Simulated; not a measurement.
# Resistivity from frozen vibrations: Pd(111) with 4 thermally displaced layers, 2x2

Aim: the resistivity of Pd at 300 K from frozen thermal displacements between perfect leads.

Calculated with an electronic-structure code; plane-wave DFT, PBE, PAW files; ballistic transport by layer matching (Landauer), zero bias; PAW set soft_1.

## Step 1: The structure

The cell holds 40 atoms: 40 Pd. Its edges and angles: a = 5.501 Å, b = 5.501 Å, c = 22.514 Å, α = 93.5°, β = 86.5°, γ = 120.0°. It derives from Pd. Regions: lead, 24 atoms (24 Pd); scattering region, 16 atoms (16 Pd). The structure is stacked along c, and the current runs across the ab planes.

## Step 2: With 4 displaced layers

Each atom of 4 layers is moved at random, by amounts drawn from a normal law 0.0748 Å wide in each direction from the Debye model (274 K) at 300 K. The layers about the cell's end stay perfect and serve as the lead. Disorder leaves little or no symmetry, which makes such runs dear. Energies from -0.05 to 0.05 eV in steps of 0.05 eV are too few for the program's thermal sum, so it prints no conductance; for a metal the transmission near the Fermi level serves, at a fraction of the cost.

The input, input.yaml:

```yaml
crystal:
  lattice:
    - [5.5010079149, 0.0, 0.0]
    - [-2.7505039575, 4.7640126007, 0.0]
    - [1.3752519787, -0.7940021001, 22.4577707709]
  atoms:
    - { symbol: Pd, position: [0.9916666667, 0.0083333333, 0.05] }
    - { symbol: Pd, position: [0.9916666667, 0.5083333333, 0.05] }
    - { symbol: Pd, position: [0.4916666667, 0.0083333333, 0.05] }
    - { symbol: Pd, position: [0.4916666667, 0.5083333333, 0.05] }
    - { symbol: Pd, position: [0.1416666667, 0.3583333333, 0.15] }
    - { symbol: Pd, position: [0.1416666667, 0.8583333333, 0.15] }
    - { symbol: Pd, position: [0.6416666667, 0.3583333333, 0.15] }
    - { symbol: Pd, position: [0.6416666667, 0.8583333333, 0.15] }
    - { symbol: Pd, position: [0.2916666667, 0.2083333333, 0.25] }
    - { symbol: Pd, position: [0.2916666667, 0.7083333333, 0.25] }
    - { symbol: Pd, position: [0.7916666667, 0.2083333333, 0.25] }
    - { symbol: Pd, position: [0.7916666667, 0.7083333333, 0.25] }
    - { symbol: Pd, position: [0.9493714121, 0.0751628301, 0.352468873] }
    - { symbol: Pd, position: [0.9648774936, 0.5830692499, 0.3459864935] }
    - { symbol: Pd, position: [0.4228421841, 0.0375472528, 0.3496412737] }
    - { symbol: Pd, position: [0.4547937694, 0.5582640312, 0.3516508684] }
    - { symbol: Pd, position: [0.0673541149, 0.4101381087, 0.4469806329] }
    - { symbol: Pd, position: [0.1222287526, 0.9227781688, 0.4531605446] }
    - { symbol: Pd, position: [0.595324391, 0.418316541, 0.4521902274] }
    - { symbol: Pd, position: [0.583146637, 0.9004639673, 0.449617902] }
    - { symbol: Pd, position: [0.2289312989, 0.2488486245, 0.5490565956] }
    - { symbol: Pd, position: [0.2386654656, 0.7694743613, 0.5446863593] }
    - { symbol: Pd, position: [0.7482540728, 0.2482128648, 0.5481824738] }
    - { symbol: Pd, position: [0.7223124931, 0.7559322011, 0.549175493] }
    - { symbol: Pd, position: [0.8900282863, 0.1000083803, 0.6503121301] }
    - { symbol: Pd, position: [0.9199263066, 0.6144337955, 0.6480900891] }
    - { symbol: Pd, position: [0.4032804297, 0.1066414655, 0.6519771083] }
    - { symbol: Pd, position: [0.3979970635, 0.6011249638, 0.6435737472] }
    - { symbol: Pd, position: [0.0416666667, 0.4583333333, 0.75] }
    - { symbol: Pd, position: [0.0416666667, 0.9583333333, 0.75] }
    - { symbol: Pd, position: [0.5416666667, 0.4583333333, 0.75] }
    - { symbol: Pd, position: [0.5416666667, 0.9583333333, 0.75] }
    - { symbol: Pd, position: [0.1916666667, 0.3083333333, 0.85] }
    - { symbol: Pd, position: [0.1916666667, 0.8083333333, 0.85] }
    - { symbol: Pd, position: [0.6916666667, 0.3083333333, 0.85] }
    - { symbol: Pd, position: [0.6916666667, 0.8083333333, 0.85] }
    - { symbol: Pd, position: [0.8416666667, 0.1583333333, 0.95] }
    - { symbol: Pd, position: [0.8416666667, 0.6583333333, 0.95] }
    - { symbol: Pd, position: [0.3416666667, 0.1583333333, 0.95] }
    - { symbol: Pd, position: [0.3416666667, 0.6583333333, 0.95] }
kpoints:
  mp_grid: { grid: [5, 5, 1] }
hamiltonian:
  xc: pbe
  pseudopotentials: { kind: paw, paw: { folder: soft_1 } }
scf:
  occupations: { method: fermi_dirac, width: 0.1 }
output:
  transmission:
    leads: [[0, 4]]
    kmesh: [10, 10]
    e_range: [-0.05, 0.05]
    de: 0.05
  write_potential: true
  write_density: true
  volumetric_format: npy
  elf: true
```

The run is started by

```sh
$ dft run input.yaml --threads 4 --pin off --max-ram 15360MiB --backend cpu --events-out ev --progress --plain --runs-dir out
```

Numbers of over 12 decimals in the logs are rounded to 6 here.

The program printed:

```text
Engine: dft, x86_64-unknown-linux-gnu
Pseudopotentials: kind: paw
Pseudopotential: Pd, paw, valence charge 18, recommended cutoff 420 eV (normal), soft_1/Pd.paw
Functional definition: PBE
  parameter kappa = 0.804
  parameter beta = 0.066725
  exchange = pbe_x(kappa = kappa, mu = beta*pi^2/3)
  correlation = pbe_c(beta = beta)
Crystal: 40 atoms, lattice volume = 588.548 Å³
Basis set: ecut = 420 eV, 11489 PW (Γ)
Bands: 432, of which v1, the nominal top of the filled ones, is band 360 counted from 1 (359 counted from 0)
Symmetry: 1 space group operations
Space group: P1 (ITA 1), of the structure as read, at distance tolerance 8.4e-5 Å
k-points: 13 of 25 (time reversal used)
Non-local potential: Pd, projectors of the file, l = 0: 2, l = 1: 2, l = 2: 2, l = 3: 1
PAW form: soft (Blöchl's): semilocal exchange-correlation on the pseudo side does not see the compensation charge
PAW one-centre angular grid: Pd, 590 points (default); XC on 64 Gauss nodes
Initial density: superposition of atomic densities (chi_scale 0.1, normalization cell)
Initial wavefunctions: pseudopotential atomic-orbital guess
Functional: x = pbe(κ = 0.804, μ = 0.219515), c = pbe(β = 0.066725)
SCF iter   1: F=—  HF=-278952.069773 eV  |F-HF|=—  |Δ(HF+E_count)|=         —  Δρ=1.52e-1  dr2=1.38e2  ethr=3.10e-3  ⟨swp⟩=5.0  Hψ=18220  notcnv=0  defer=72
preconditioner: auto → Kerker (q_TF=auto, 2.822 Å⁻¹)  [metal: Δε(μ)=0.003 eV  Ē_g=8.297 eV  σ=0.100 eV  W_gap=0.01  n_scr=240 (ndim 8)  ℏωp=30.6 eV  f_vac=0.000  D(μ)=75.74/eV (n_scr^D=1132)]
SCF iter   2: F=—  HF=-278923.796865 eV  |F-HF|=—  |Δ(HF+E_count)|=    2.83e1  Δρ=7.18e-2  dr2=3.09e1  ethr=3.10e-3  ⟨swp⟩=2.0  Hψ=9473  notcnv=0  defer=515
SCF iter   3: F=—  HF=-278916.212056 eV  |F-HF|=—  |Δ(HF+E_count)|=    7.58e0  Δρ=1.39e-2  dr2=9.11e-1  ethr=3.10e-3  ⟨swp⟩=2.2  Hψ=9272  notcnv=0  defer=537
SCF iter   4: F=—  HF=-278916.255191 eV  |F-HF|=—  |Δ(HF+E_count)|=   4.31e-2  Δρ=2.71e-3  dr2=3.34e-2  ethr=1.27e-4  ⟨swp⟩=2.2  Hψ=7164  notcnv=0  defer=537
SCF iter   5: F=—  HF=-278916.267134 eV  |F-HF|=—  |Δ(HF+E_count)|=   1.19e-2  Δρ=5.33e-4  dr2=2.93e-3  ethr=4.64e-6  ⟨swp⟩=2.6  Hψ=6918  notcnv=0  defer=537
SCF iter   6: F=—  HF=-278916.267392 eV  |F-HF|=—  |Δ(HF+E_count)|=   2.58e-4  Δρ=1.39e-4  dr2=1.04e-4  ethr=4.07e-7  ⟨swp⟩=1.0  Hψ=5079  notcnv=0  defer=537
SCF iter   7: F=—  HF=-278916.267425 eV  |F-HF|=—  |Δ(HF+E_count)|=   3.26e-5  Δρ=4.30e-5  dr2=6.69e-5  ethr=1.45e-8  ⟨swp⟩=2.7  Hψ=9137  notcnv=0  defer=537
SCF iter   8: F=—  HF=-278916.268039 eV  |F-HF|=—  |Δ(HF+E_count)|=   6.14e-4  Δρ=1.24e-5  dr2=3.59e-6  ethr=9.29e-9  ⟨swp⟩=1.0  Hψ=5494  notcnv=0  defer=537
SCF iter   9: F=—  HF=-278916.268039 eV  |F-HF|=—  |Δ(HF+E_count)|=   7.99e-8  Δρ=4.15e-6  dr2=1.18e-6  ethr=4.99e-10  ⟨swp⟩=1.0  Hψ=5079  notcnv=0  defer=537
SCF iter  10: F=-278916.268039 eV  HF=-278916.268039 eV  |F-HF|=6.75e-8  |Δ(HF+E_count)|=   1.46e-8  Δρ=1.45e-6  dr2=7.29e-8  ethr=1.39e-11  ⟨swp⟩=7.2  Hψ=18034  notcnv=0
SCF 1 converged in 10 iterations: F = -278916.268039 eV  dr2 = 7.29e-8
  greatest PAW one-centre occupation: 0.999 electrons in one spin orbital (limit 2), on the Pd atom at site 17 (counted from 0), in its partial waves of l = 0
transmission: 182 of 1820 steps passed
transmission: 364 of 1820 steps passed
[...]
transmission: 1820 of 1820 steps passed
SCF converged after 10 iterations
Free energy (F): -278916.268039 eV
Harris-Foulkes:  -278916.268039 eV  (|F-HF|=6.75e-8)
Internal energy: -278913.873661 eV  (E = F + TS)
E sigma→0 (E₀):  -278915.070850 eV
Entropy (-TS):   -2.394378 eV (-59.859 meV/atom)
Fermi energy:    19.743092 eV
--- Per-component energies (eV) ---
  E_band       = -5547.306543
  E_kinetic    = 17960.216143
  E_local      = -73427.878660  (includes V_loc(G=0)·N_el)
  E_nonlocal   = 14825.727590
  E_hartree    = 29587.955079
  E_xc         = -5550.388408
  E_vxc        = -7020.646812  (∫ρ·V_xc dr)
  E_paw        = -152432.046042  (= ΣΔE_a)
  E_vpaw       = -17060.648634  (= ΣTr[D̂ρ^β])
  E_aug_tail   = 0.009484  (compensation charges beyond the density's cutoff)
  E_ewald      = -109877.468848
  E_smearing   = -2.394378  (= −TS)
  E_closure    = -0.000000  (closes the sum)
  Σ components = -278916.268039   (vs F -278916.268039, Δ=0.00e0)
--- Band table (eV; the first three rows and the last of 13) ---
  k-point 0: bands = [... 356 lower, 19.8131, 19.8266, 19.8340, 19.8424, 19.8553, 19.8783, 19.8927, 19.9285, ... 68 higher]
  k-point 1: bands = [... 356 lower, 19.6728, 19.6867, 19.6994, 19.7256, 19.7445, 19.7798, 19.8548, 19.8752, ... 68 higher]
  k-point 2: bands = [... 356 lower, 19.6421, 19.6960, 19.7341, 19.7400, 19.7502, 19.7648, 19.7735, 19.8016, ... 68 higher]
  k-point 12: bands = [... 356 lower, 19.5976, 19.6268, 19.7012, 19.7180, 19.7565, 19.7606, 19.7925, 19.8004, ... 68 higher]
--- Transmission ---
  basis      : 235 plane waves across, 35 finite elements along
  points     : 52, standing for a mesh of 10 x 10
  energies   : 3 from -0.050000 to 0.050000 eV about the Fermi level, 0.050000 eV apart; the leads are filled to 0.000000 eV, and channels, transmission and decay are at 0.000000 eV
  crystal 0  : Pd4, at the sites [0, 4], period 2.2458 Å, over 13.47 Å; its Hamiltonian steps by up to 8.4 meV
    offset         : up to 0.0000 Å between an atom of the period and one for which it stands
    channels       : 5.230000e0 a spin
    conductance    : none, the energies end too early or step too widely for 300 K: set another output.transmission.e_range or a lower de, or, where they end at an eighth of basis.ecutwfc, a higher one
  junction   : crystal 0 to crystal 0, 0.70 to 20.91 Å
    transmission   : 4.268866e0 a spin
    conductance    : none, the energies end too early or step too widely for 300 K: set another output.transmission.e_range or a lower de, or, where they end at an eighth of basis.ecutwfc, a higher one
```

Run time: 4.5 min. Hardware: 4 threads of Intel Xeon Platinum 8488C (Sapphire Rapids), shared host; peak memory 5.6 GiB; 17 min of CPU time.

Numbers from this step:

* free energy: -278916.2680 eV
* energy at zero smearing: -278915.0708 eV
* Fermi energy: 19.74 eV
* cell area: 26.21 Å²
* transmission per spin nearest the Fermi level: 4.269
* open channels per spin nearest the Fermi level: 5.23
* step of the lead's potential: 8.4 meV

Per spin. Transmission, zone mean against energy, zero at the Fermi level:

```tsv
energy (eV)	transmission, zone mean
-0.0500	4.80
0.0000	4.27
0.0500	3.71
```

Per spin. Table of open channels, zone mean, lead by energy, zero at the Fermi level:

```tsv
energy (eV)	open channels, zone mean, lead
-0.0500	6.25
0.0000	5.23
0.0500	4.51
```

Transmission over k1 and k2. At 0.0000 eV from the Fermi level.

Values, 10 rows by 10 columns:
```
3.95 6.31 4.42 4.15 4.75 5.83 4.18 3.63 2.90 3.50
3.31 5.04 4.42 4.34 4.58 4.42 4.83 3.47 2.83 2.48
3.48 4.17 4.56 4.71 3.62 4.56 4.48 4.15 3.50 3.60
3.60 5.09 4.42 3.54 4.32 4.19 3.49 4.29 4.86 4.02
7.78 6.19 4.12 4.51 4.55 4.50 4.55 4.51 4.12 6.19
3.60 4.02 4.86 4.29 3.49 4.19 4.32 3.54 4.42 5.09
3.48 3.60 3.50 4.15 4.48 4.56 3.62 4.71 4.56 4.17
3.31 2.48 2.83 3.47 4.83 4.42 4.58 4.34 4.42 5.04
3.95 3.50 2.90 3.63 4.18 5.83 4.75 4.15 4.42 6.31
7.96 3.69 3.41 3.53 3.56 7.65 3.56 3.53 3.41 3.69
```
Columns: k1 (b1) from -0.5 to 0.4; rows upwards: k2 (b2) from -0.5 to 0.4.

Open channels over k1 and k2. At 0.0000 eV from the Fermi level.

Values, 10 rows by 10 columns:
```
 5.0  8.0  6.0  5.0  6.0  8.0  5.0  4.0  3.0  4.0
 4.0  6.0  5.0  5.0  5.0  5.0  6.0  4.0  3.0  3.0
 4.0  5.0  5.0  5.0  4.0  5.0  5.0  5.0  4.0  4.0
 5.0  6.0  5.0  4.0  7.0  7.0  4.0  5.0  6.0  5.0
10.0  8.0  5.0  5.0  7.0  7.0  7.0  5.0  5.0  8.0
 5.0  5.0  6.0  5.0  4.0  7.0  7.0  4.0  5.0  6.0
 4.0  4.0  4.0  5.0  5.0  5.0  4.0  5.0  5.0  5.0
 4.0  3.0  3.0  4.0  6.0  5.0  5.0  5.0  5.0  6.0
 5.0  4.0  3.0  4.0  5.0  8.0  6.0  5.0  6.0  8.0
10.0  5.0  4.0  4.0  5.0 10.0  5.0  4.0  4.0  5.0
```
Columns: k1 (b1) from -0.5 to 0.4; rows upwards: k2 (b2) from -0.5 to 0.4.

ELF in the ca plane at fractional y = 0.038, with atoms of Pd within 0.2 Å of it. It is the smooth field of the valence electrons, not physical close to the nuclei.

Ten even steps from '0' (0.16) to '9' (0.44), each cell a mean:
```
11000011213853682110000011111499872136862111
11000011112974772111000011121685694111210001
44111243111598841122100011121596694111100001
76311477410134311367621112111279862124420001
65311478510111111599841123210024321268982111
32101255210133211599841123200011111497795111
11000011111799721257621112100023311397695111
11000011213965861112100011110289852268993111
11000011214832671221100011111597794113431011
22100122112876861123210011111596694111100001
65211365211478731368741111110389883112210001
76311478510122211599972112110036531146751011
44211366410112111499972123200001111388894111
11000122111377421269851123200001111497695111
11000011112897851113310111110146521388894111
```
Columns run along c (16.0 Å, from fractional 0.14 to 0.86 of the cell), rows up along a (5.5 Å). Atoms in or near the plane, at fractional coordinates: Pd at (0.35, 0.95), Pd at (0.35, 0.42).

Electrostatic potential energy in the ca plane at fractional y = 0.038, with atoms of Pd within 0.2 Å of it. With pseudopotentials it is smooth inside the atoms' cores, unlike the true potential.

Ten even steps from '0' (-36 eV) to '9' (23 eV), each cell a mean:
```
99999999998300049999999999999741258986579999
99999999998400159999999999999610037999999999
78999888999742479998999999999720038999999999
66899766899987899865789998999853368987789999
67899755899999999743479988899998789863368999
88999877899988999743479988899999999830037999
99999999999633589876689998999998899830027999
99999999998200169998999999999853369863258999
99999999997200059999999999999720037998789999
88999989998400269988899999999720027999999999
67899877899754689864589999999852248999999999
66899755799988999731269998999986689975579999
77899866899999999731258988899999999841148999
99999988999865799864579988899999999730027999
99999999998510279998899999999986789851137999
```
Columns run along c (16.0 Å, from fractional 0.14 to 0.86 of the cell; values clipped at the 3rd and 97th percentile), rows up along a (5.5 Å). Atoms in or near the plane, at fractional coordinates: Pd at (0.35, 0.95), Pd at (0.35, 0.42).

Valence density in the ca plane at fractional y = 0.038, with atoms of Pd within 0.2 Å of it. It is the smooth field of the valence electrons, not physical close to the nuclei.

Ten steps, logarithmic in the rise over the least value, from '0' (0 e/Å³) to '9' (15 e/Å³), each cell a mean:
```
10000000012699852000000011111367752134542111
21100111112689852100000011111479963112210011
33211233211467631122100011111479863111100012
44211344310123211245421122211256642123321011
44211344310011101366531123210123321246652111
22111233211123211356531123210011111368873111
11000111112466521234421122110123221368874111
10000001013799741112210011101256642246753111
11000011113799852111100011101378863123321011
22100122112688741122210011101479973111110011
43211343211356521245531111101257753112210012
44212354310122211367742122210124431235531011
33211344310122111367742223210011111357863111
21100122111345421245531122210011111368974111
10000011112578741122210112110134321257863111
```
Columns run along c (16.0 Å, from fractional 0.14 to 0.86 of the cell), rows up along a (5.5 Å). Atoms in or near the plane, at fractional coordinates: Pd at (0.35, 0.95), Pd at (0.35, 0.42).

Over the solved energies the transmission per spin lies between 3.71 and 4.80, out of 5.33 channels of the lead on average (up to 6.25).

[end of part 1 of 2]

[Logs are printed without paths, hosts, clocks, repeated set-up lines and the standing remarks that a program may print on its own settings, such as how far it seeks lower states.]

[Hosts, paths, dates, database ids (printed as entryN), source tags and the programs' standing remarks are cut or masked in the printed files.]
